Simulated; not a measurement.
# 1T-CrTe2 bilayer (AB) in a perpendicular field

Wanted: the out-of-plane response of the 1T-CrTe2 bilayer (AB). A positive field points along +c.

Main program and level: unnamed code; plane-wave DFT, PBE+U-D3(BJ), built-in PAW.

This is a report of a sequence of runs, with most program output left out.

In doubt: warnings of the run leave room for a lower electronic state, so energies may not be the lowest and differences between runs may mislead.

## 1. The structure

The cell holds 6 atoms: 4 Te and 2 Cr. Cell: a = 3.690 Å, b = 3.690 Å, c = 50.211 Å, α = 90.0°, β = 90.0°, γ = 120.0°. Regions: layer 1: 1T-CrTe2, 3 atoms (2 Te and 1 Cr); layer 2: 1T-CrTe2, 3 atoms (2 Te and 1 Cr). Vacuum lies along c.

## 2. Relaxing the slab

The starting cell is a guess, so the in-plane lattice and the atoms are relaxed first, with the slab cut off from its images along the normal.

Input file input.yaml:

```yaml
crystal:
  lattice:
    - [3.69, 0.0, 0.0]
    - [-1.845, 3.19563374, 0.0]
    - [0.0, 0.0, 50.2107539955]
  atoms:
    - { symbol: Te, position: [0.6666666667, 0.3333333333, 0.4042958606] }
    - { symbol: Cr, position: [0.0, 0.0, 0.4357171872], spin: 3.0 }
    - { symbol: Te, position: [0.3333333333, 0.6666666667, 0.4671385138] }
    - { symbol: Te, position: [0.0, 0.0, 0.5328614862] }
    - { symbol: Cr, position: [0.3333333333, 0.6666666667, 0.5642828128], spin: 3.0 }
    - { symbol: Te, position: [0.6666666667, 0.3333333333, 0.5957041394] }
  periodic: [true, true, false]
magnetization:
  spin_polarized: true
kpoints:
  mp_grid: { grid: [12, 12, 1] }
hamiltonian:
  xc: pbe
  dispersion: d3bj
  hubbard: { sites: [{ species: Cr, l: d, u_eff: 4.0 }] }
scf:
  occupations: { method: fermi_dirac, width: 0.05 }
  convergence: { dr2_threshold: 1.0e-09 }
relax:
  f_tol: 0.004
  max_steps: 90
  cell: {}
output:
  write_potential: true
  write_density: true
  volumetric_format: npy
```

Started as:

```
dft run input.yaml --threads 4 --pin off --max-ram 12288MiB --backend cpu --events-out ev --progress --plain --runs-dir out
```

Run time: 22 min. Hardware: 4 threads of Arm Neoverse V2, shared host; peak memory 5.9 GiB.

The steps of the relaxation:

```csv
step,energy less that of the first step (eV),largest force component (eV/Å),volume (Å³)
1,0.0000,1.0763,592.08
2,-0.3129,0.2085,604.42
3,-0.3259,0.0867,603.49
4,-0.3337,0.0643,599.41
5,-0.3460,0.1348,587.13
6,-0.3543,0.0131,581.61
7,-0.3550,0.0158,579.11
8,-0.3550,0.0010,579.73
9*,-0.3544,0.0011,579.73
9*,-0.3544,0.0011,579.73
```

Relaxation steps marked * repeat the geometry before them on a plane-wave basis chosen anew for their cell, so energy and pressure can jump there.

| cell as run | before | after | change |
| --- | --- | --- | --- |
| a (Å) | 3.690 | 3.651 | -1.0 % |
| b (Å) | 3.690 | 3.651 | -1.0 % |

The atoms that moved most (Å, along periodic axes as changes of fractional coordinates times the final cell, across vacuum about the mean position):

```csv
atom,dx,dy,dz,length
Te6,0.000,0.000,0.439,0.439
Te1,0.000,0.000,-0.439,0.439
Cr5,0.000,0.000,0.198,0.198
Cr2,0.000,0.000,-0.198,0.198
Te4,0.000,0.000,-0.016,0.016
Te3,0.000,0.000,0.016,0.016
```

The relaxed structure:

```xyz
6
Lattice="3.6513 0.0000 0.0000 -1.8257 3.1621 0.0000 0.0000 0.0000 50.2108" Properties=species:S:1:pos:R:3
Te    1.8257    1.0540   19.8608
Cr    0.0000    0.0000   21.6796
Te    0.0000    2.1081   23.4718
Te    0.0000    0.0000   26.7389
Cr    0.0000    2.1081   28.5311
Te    1.8257    1.0540   30.3500
```

Numbers from this step:

| Property | Result |
| --- | --- |
| energy at zero smearing | -34674.2229 eV |
| total moment | 5.886 μB |
| site moments | -0.2802, 3.578, -0.2877, -0.2877, 3.578, -0.2802 μB |

Site moment by atom:

```csv
atom,site moment (μB)
Te1,-0.28
Cr2,3.58
Te3,-0.29
Te4,-0.29
Cr5,3.58
Te6,-0.28
```

The lattice constant a goes from 3.690 to 3.651 Å.

## 3. Single point, field 0

A sawtooth potential applies the field, turning back in the middle of the vacuum. With the dipole correction the typed value is the field outside the slab. The induced dipole is small, so the SCF threshold is tight.

The cell differs from the one that the last finished run ended in (c 50.211 → 28.489 Å).

Input file input.yaml:

```yaml
crystal:
  lattice:
    - [3.6513211179, 0.0, 0.0]
    - [-1.8256605589, 3.1621368454, 0.0]
    - [0.0, 0.0, 28.4891542599]
  atoms:
    - { symbol: Te, position: [0.6666666667, 0.3333333333, 0.3159096938], spin: -0.28 }
    - { symbol: Cr, position: [0.0, 0.0, 0.3797520662], spin: 3.58 }
    - { symbol: Te, position: [0.3333333333, 0.6666666667, 0.4426613618], spin: -0.29 }
    - { symbol: Te, position: [0.0, 0.0, 0.5573386382], spin: -0.29 }
    - { symbol: Cr, position: [0.3333333333, 0.6666666667, 0.6202479338], spin: 3.58 }
    - { symbol: Te, position: [0.6666666667, 0.3333333333, 0.6840903062], spin: -0.28 }
magnetization:
  spin_polarized: true
kpoints:
  mp_grid: { grid: [18, 18, 1] }
  band_path:
    path: [[0, 0, 0], [0.5, 0, 0], [0.33333333, 0.33333333, 0], [0, 0, 0]]
    npoints: 16
hamiltonian:
  xc: pbe
  dispersion: d3bj
  hubbard: { sites: [{ species: Cr, l: d, u_eff: 4.0 }] }
scf:
  occupations: { method: fermi_dirac, width: 0.02585 }
  convergence: { dr2_threshold: 1.0e-10 }
efield:
  axis: 3
  dipole_correction: true
  ramp_position: 0.97
  ramp_width: 0.06
  amplitude: 0
output:
  dos: { projected: true, e_range: [-6, 5] }
  bader: true
  write_potential: true
  write_density: true
  volumetric_format: npy
  elf: true
```

The job ended after 28 min (4 threads; peak memory 7.1 GiB).

Numbers from this step:

```yaml
energy_at_zero_smearing: -34674.2225 eV
total_moment: 5.951 μB
site_moments: -0.2739, 3.583, -0.2793, -0.2793, 3.583, -0.2739 μB
work_function_upper_face: 5.119 eV
dipole_along_the_normal: 2.07e-7 e·Å
```

Running mean over a fixed 2.5 Å (it still follows the layers) of the planar mean; the ramp of the sawtooth is left out. Table of electron's electrostatic potential energy less the Fermi level by z:

```csv
z (Å),electron's electrostatic potential energy less the Fermi level (eV)
4,5.12
5,5.12
6,5.05
7,4.01
8,1.67
9,-1.32
10,-3.60
11,-4.50
12,-3.03
13,-0.313
14,0.960
15,0.997
16,-1.79
17,-3.89
18,-4.37
19,-2.68
20,0.176
21,2.66
22,4.85
23,5.10
24,5.12
25,5.12
```

The density of states has structure finer than the step of the table below, so its rows give means over 0.2 eV, whole bins alone (the curve runs from -6 to 1.99 eV). Peaks (eV: height): total -4.18: 11.2, -3.88: 10.5, -3.82: 11.4, -2.97: 15.6, -2.66: 10.4, -2.47: 12.9, -2.36: 11.4; up -4.18: 9.13, -3.88: 7.43, -3.82: 8.67, -2.97: 14.8, -2.66: 8.48, -2.47: 11.3, -2.36: 9.87; down -3.63: 3.44, -2.17: 4.78, -1.75: 3.27, -1.62: 3.96, -1.53: 4.10, -1.40: 5.92, -1.18: 4.05.

The density of states by energy, zero at the Fermi level; means over each step; values in states/eV a cell:

```
energy (eV)   total      up    down
       -5.6  6.9e-5  6.9e-5       0
       -5.4   0.499   0.499       0
       -5.2    1.24    1.24       0
       -5.0    1.39    1.39       0
       -4.8    1.98    1.80   0.188
       -4.6    2.78    2.13   0.649
       -4.4    3.74    2.52    1.21
       -4.2    6.81    4.85    1.96
       -4.0    7.13    4.36    2.77
       -3.8    8.03    5.20    2.83
       -3.6    5.20    2.23    2.98
       -3.4    3.20    1.52    1.68
       -3.2    4.78    3.02    1.76
       -3.0    8.64    7.83   0.806
       -2.8    4.63    3.01    1.62
       -2.6    9.06    7.21    1.85
       -2.4    10.3    8.73    1.56
       -2.2    6.39    3.59    2.80
       -2.0    6.81    4.61    2.20
       -1.8    3.71    1.26    2.45
       -1.6    5.88    2.87    3.01
       -1.4    6.79    2.92    3.87
       -1.2    6.86    3.47    3.39
       -1.0    5.45    2.13    3.31
       -0.8    5.23    1.80    3.43
       -0.6    4.73    1.70    3.03
       -0.4    4.48    1.91    2.57
       -0.2    3.49    1.45    2.03
        0.0    2.79    1.12    1.67
        0.2    2.64    1.29    1.35
        0.4    2.24    1.55   0.691
        0.6    2.24    1.73   0.512
        0.8    2.98    2.55   0.433
        1.0    2.57    2.18   0.385
        1.2    3.59    3.24   0.355
        1.4    2.54    2.34   0.202
        1.6    2.17    2.16  0.0126
        1.8    3.64    3.64       0
```

Projected DOS per atom over height of the atomic layer and energy from the Fermi level. Layers: Te Cr Te Te Cr Te from below.

Ten even steps from '0' (0.00 states/eV) to '9' (2.54 states/eV), each cell a mean:
```
212212
111111
212212
111111
101101
202202
313313
314413
415514
624426
322223
463364
493394
272272
231132
343343
464464
232232
021120
010010
000000
000000
```
Columns: height of the atomic layer (Å) from 9 to 19.5 (not evenly spaced); rows upwards: energy from the Fermi level (eV) from -5.96 to 1.96.

Projected DOS per atom, spin up over height of the atomic layer and energy from the Fermi level. Layers: Te Cr Te Te Cr Te from below.

Ten even steps from '_' (0.00 states/eV) to '@' (2.47 states/eV), each cell a mean:
```
::..::::..::
............
............
............
..________..
..________..
..__....__..
..__....__..
::..::::..::
::..::::..::
..::....::..
..**....**..
::@@::::@@::
..##....##..
__--____--__
..==____==..
::++::::++::
..--....--..
__::....::__
__..____..__
____________
____________
```
Columns: height of the atomic layer (Å) from 9 to 19.5 (not evenly spaced); rows upwards: energy from the Fermi level (eV) from -5.96 to 1.96.

Projected DOS per atom, spin down over height of the atomic layer and energy from the Fermi level. Layers: Te Cr Te Te Cr Te from below.

Ten even steps from '_' (0.00 states/eV) to '@' (0.96 states/eV), each cell a mean:
```
____________
____________
____________
..________..
..__....__..
--..----..--
++..++++..++
**::%%%%::**
**::%%%%::**
@@..****..@@
**..====..**
**..++++..**
==__====__==
--__::::__--
==__----__==
**..****..**
++..****..++
::__----__::
____....____
____________
____________
____________
```
Columns: height of the atomic layer (Å) from 9 to 19.5 (not evenly spaced); rows upwards: energy from the Fermi level (eV) from -5.96 to 1.96.

Deep bands are left out, so band numbers here count from the lowest band kept and differ from the log's. Electronic bands along the path, in eV, zero at the Fermi level; # counts the bands kept:

```
  point  up #15  up #16  up #17  up #18  down #5  down #10  down #11  down #12
      Γ    1.73    1.73    1.86    1.86     0.27      1.43      1.54      1.54
halfway   -0.79   -0.52    0.59    0.70    -1.94     -0.09      0.28      0.44
      M   -1.68   -1.60   -0.33   -0.14    -1.99     -0.50     -0.43     -0.29
halfway   -1.41   -1.26   -1.13   -1.00    -2.08     -1.55     -1.31     -1.09
      K   -1.57   -1.42   -1.42   -1.34    -3.32     -1.37     -1.37     -1.35
halfway   -0.85   -0.64   -0.36    0.16    -2.26     -0.70     -0.46     -0.41
      Γ    1.73    1.73    1.86    1.86     0.27      1.43      1.54      1.54
```

Spin density in the ca plane at fractional y = 0.000, with atoms of Cr and Te within 0.2 Å of it.

Values in e/Å³, 6 rows by 16 columns, each cell a mean:
```
0.0 0.0 0.0 0.0 0.0 0.0 0.0 0.0 0.7 1.5 0.1 0.0 0.0 0.0 0.0 0.0
0.0 0.0 0.0 0.0 0.0 0.0 0.0 0.0 0.1 0.2 0.0 0.0 0.0 0.0 0.0 0.0
0.0 0.0 0.0 0.0 0.0 0.0 0.0 0.0 0.0 0.0 0.0 0.0 0.0 0.0 0.0 0.1
0.0 0.0 0.0 0.0 0.0 0.0 0.0 0.0 0.0 0.0 0.0 0.0 0.0 0.0 0.0 0.1
0.0 0.0 0.0 0.0 0.0 0.0 0.0 0.0 0.2 0.3 0.0 0.0 0.0 0.0 0.0 0.0
0.0 0.0 0.0 0.0 0.0 0.0 0.0 0.0 1.1 2.3 0.1 0.0 0.0 0.0 0.0 0.0
```
Columns run along c (16.0 Å, from fractional 0.07 to 0.63 of the cell), rows up along a (3.7 Å). Atoms in or near the plane, at fractional coordinates: Cr at (0.38, 0.00), Te at (0.56, 0.00).

Valence density in the ca plane at fractional y = 0.000, with atoms of Cr and Te within 0.2 Å of it. It is the smooth field of the valence electrons, not physical close to the nuclei.

Ten steps, logarithmic in the rise over the least value, from '0' (0 e/Å³) to '9' (18 e/Å³), each cell a mean:
```
00000000000000000000112689731100000136887421
00000000000000000001111356421110000123564221
00000000000000000011111122211111100012232211
00000000000000000112221111112221100001111111
00000000000000000122221111112222100000111111
00000000000000000112221111112222100000111111
00000000000000000111221111111221100011222111
00000000000000000011111234311111000123443211
00000000000000000000112578621110000125776321
00000000000000000000012699841100000136997421
```
Columns run along c (16.0 Å, from fractional 0.07 to 0.63 of the cell), rows up along a (3.7 Å). Atoms in or near the plane, at fractional coordinates: Cr at (0.38, 0.00), Te at (0.56, 0.00).

ELF of down spins in the ca plane at fractional y = 0.000, with atoms of Cr and Te within 0.2 Å of it. It is the smooth field of the valence electrons, not physical close to the nuclei.

Ten even steps from '0' (0.00) to '9' (0.94), each cell a mean:
```
00000000000000000011110699810111003763002576
00000000000000001233441256313443102675334674
00000000000000013566665100146665411366656752
00000000000000135776667411367666631135555420
00000000000001246776567522476666751011233100
00000000000000246776667521466666741013444310
00000000000000124666676300257666520256666641
00000000000000012345553122125554211576545773
00000000000000000112220489611221002774113575
00000000000000000001100799920110003763011466
```
Columns run along c (16.0 Å, from fractional 0.07 to 0.63 of the cell), rows up along a (3.7 Å). Atoms in or near the plane, at fractional coordinates: Cr at (0.38, 0.00), Te at (0.56, 0.00).

The work function of the upper face is 5.12 eV.

## 4. Single point, field 0.03 V/Å

Changes to input.yaml since step 3:

```diff
@@ -31,6 +31,4 @@
   ramp_width: 0.06
-  amplitude: 0
+  amplitude: 0.03
 output:
-  dos: { projected: true, e_range: [-6, 5] }
-  bader: true
   write_potential: true
@@ -38,2 +36 @@
   volumetric_format: npy
-  elf: true
```

Elapsed: 27 min, on 4 threads; peak memory 7.1 GiB; 1.8 h of CPU time.

The dipole is 0.0251 e·Å.

## 5. Atoms held, field -0.03 V/Å

Changes to input.yaml since step 4:

```diff
@@ -31,3 +31,3 @@
   ramp_width: 0.06
-  amplitude: 0.03
+  amplitude: -0.03
 output:
```

The job ended after 27 min (4 threads; peak memory 7.1 GiB; 1.8 h of CPU time).

The dipole is -0.0251 e·Å.

## 6. Single point, field 0.15 V/Å

Changes to input.yaml since step 5:

```diff
@@ -29,5 +29,5 @@
   dipole_correction: true
-  ramp_position: 0.97
-  ramp_width: 0.06
-  amplitude: -0.03
+  ramp_position: 0.9677
+  ramp_width: 0.0646
+  amplitude: 0.15
 output:
```

The job ended after 30 min (4 threads; peak memory 7.1 GiB; 2 h of CPU time).

The dipole is 0.126 e·Å.

## 7. Atoms held, field 0.25 V/Å

Changes to input.yaml since step 6:

```diff
@@ -31,3 +31,3 @@
   ramp_width: 0.0646
-  amplitude: 0.15
+  amplitude: 0.25
 output:
```

Elapsed: 30 min, on 4 threads; peak memory 7.1 GiB.

The run was cut off at the time limit after its SCF cycle had converged; no result of it is taken.

## 8. Single point, field -0.25 V/Å

Changes to input.yaml since step 7:

```diff
@@ -31,4 +31,6 @@
   ramp_width: 0.0646
-  amplitude: 0.25
+  amplitude: -0.25
 output:
+  dos: { projected: true, e_range: [-6, 5] }
+  bader: true
   write_potential: true
@@ -36 +38,2 @@
   volumetric_format: npy
+  elf: true
```

Run time: 10 min. Hardware: 4 threads; peak memory 6.9 GiB.

The run was cut off at the time limit after its SCF cycle had converged; no result of it is taken.

## 9. Response, atoms held

This step: plane-wave DFT, PBE+U-D3(BJ), built-in PAW; response to a field along the normal, atoms held.

The dipoles give the slope, and the difference of two potentials shows where the field is screened.

This step gave:

- equivalent conductor thickness p/(ε₀AE): 13.14 Å
- distance between the outer atoms: 10.49 Å

Dipole of the cell against applied field:

```
applied field (V/Å)  dipole of the cell (e·Å)
            -0.0300                   -0.0251
             0.0000                    2.1e-7
             0.0300                    0.0251
             0.1500                     0.126
```

The total moment stays at 5.95 μB for applied field from -0.03 to 0.15 V/Å.

Local field over the applied field, running mean. From the potentials at -0.03 and 0.03 V/Å; running mean over 2.5 Å. Local field over applied field against z:

| z (Å) | local field over applied field |
| --- | --- |
| 4.5 | 0.997 |
| 5.0 | 0.992 |
| 5.5 | 0.977 |
| 6.0 | 0.941 |
| 6.5 | 0.862 |
| 7.0 | 0.729 |
| 7.5 | 0.562 |
| 8.0 | 0.387 |
| 8.5 | 0.219 |
| 9.0 | 0.0892 |
| 9.5 | 0.0253 |
| 10.0 | 0.00341 |
| 10.5 | -0.00122 |
| 11.0 | 0.00472 |
| 11.5 | 0.0134 |
| 12.0 | 0.0119 |
| 12.5 | 0.00765 |
| 13.0 | 0.00799 |
| 13.5 | 0.0116 |
| 14.0 | 0.0137 |
| 14.5 | 0.0137 |
| 15.0 | 0.0116 |
| 15.5 | 0.00792 |
| 16.0 | 0.00769 |
| 16.5 | 0.0119 |
| 17.0 | 0.0133 |
| 17.5 | 0.00450 |
| 18.0 | -0.00120 |
| 18.5 | 0.00368 |
| 19.0 | 0.0262 |
| 19.5 | 0.0914 |
| 20.0 | 0.222 |
| 20.5 | 0.390 |
| 21.0 | 0.566 |
| 21.5 | 0.732 |
| 22.0 | 0.864 |
| 22.5 | 0.942 |
| 23.0 | 0.978 |
| 23.5 | 0.992 |
| 24.0 | 0.997 |

Electrons, planar mean, per unit field. Induced electron density against z:

```csv
z (Å),induced electron density (e/Å³ per V/Å)
5,3.7e-5
6,2.9e-4
7,0.00170
8,0.00298
9,9.1e-4
10,-3.3e-4
11,-6.4e-5
12,1.3e-4
13,-3.9e-5
14,-1.3e-4
15,2.2e-4
16,-6.1e-5
17,-2.3e-4
18,6.3e-4
19,-7.2e-4
20,-0.00114
21,-0.00301
22,-7.3e-4
23,-1.0e-4
24,-1.2e-5
```

By hand: between -0.03 and 0.03 V/Å the dipole changes by 0.05029 e·Å, a slope of 0.8382 e·Å²/V. A perfect conductor of thickness t has p = ε₀AEt, so t = 180.95 × 0.8382 / 11.546 = 13.14 Å (e/ε₀ = 180.95 V·Å, A in Å²).

The induced dipole is that of a conductor 13.14 Å thick.

## 10. What came out

| Quantity | Value |
| --- | --- |
| gap without field | none |
| work function, upper face | 5.12 eV |
| equivalent conductor thickness, atoms held | 13.1 Å |

The induced dipole equals that of a perfect conductor 13.14 Å thick, while the outer atoms lie 10.49 Å apart. There is no gap over 0.03 eV, with or without the field. The program found another magnetic order that lies lower in at least one run, so the order shown is not the ground state. Spin-orbit coupling is left out, which matters for the bands of elements this heavy. The program flags that a lower electronic or magnetic state may exist in some of these runs, so differences between them are in doubt.

[Logs are printed without paths, hosts, clocks, repeated set-up lines and the standing remarks that a program may print on its own settings, such as how far it seeks lower states.]

[Hosts, paths, dates, database ids (printed as entryN), source tags and the programs' standing remarks are cut or masked in the printed files.]

[Maps of the electrostatic potential energy from the program leave out the sawtooth potential of an applied field or a dipole correction, so their vacuum need not be flat; planar profiles and work functions include it.]
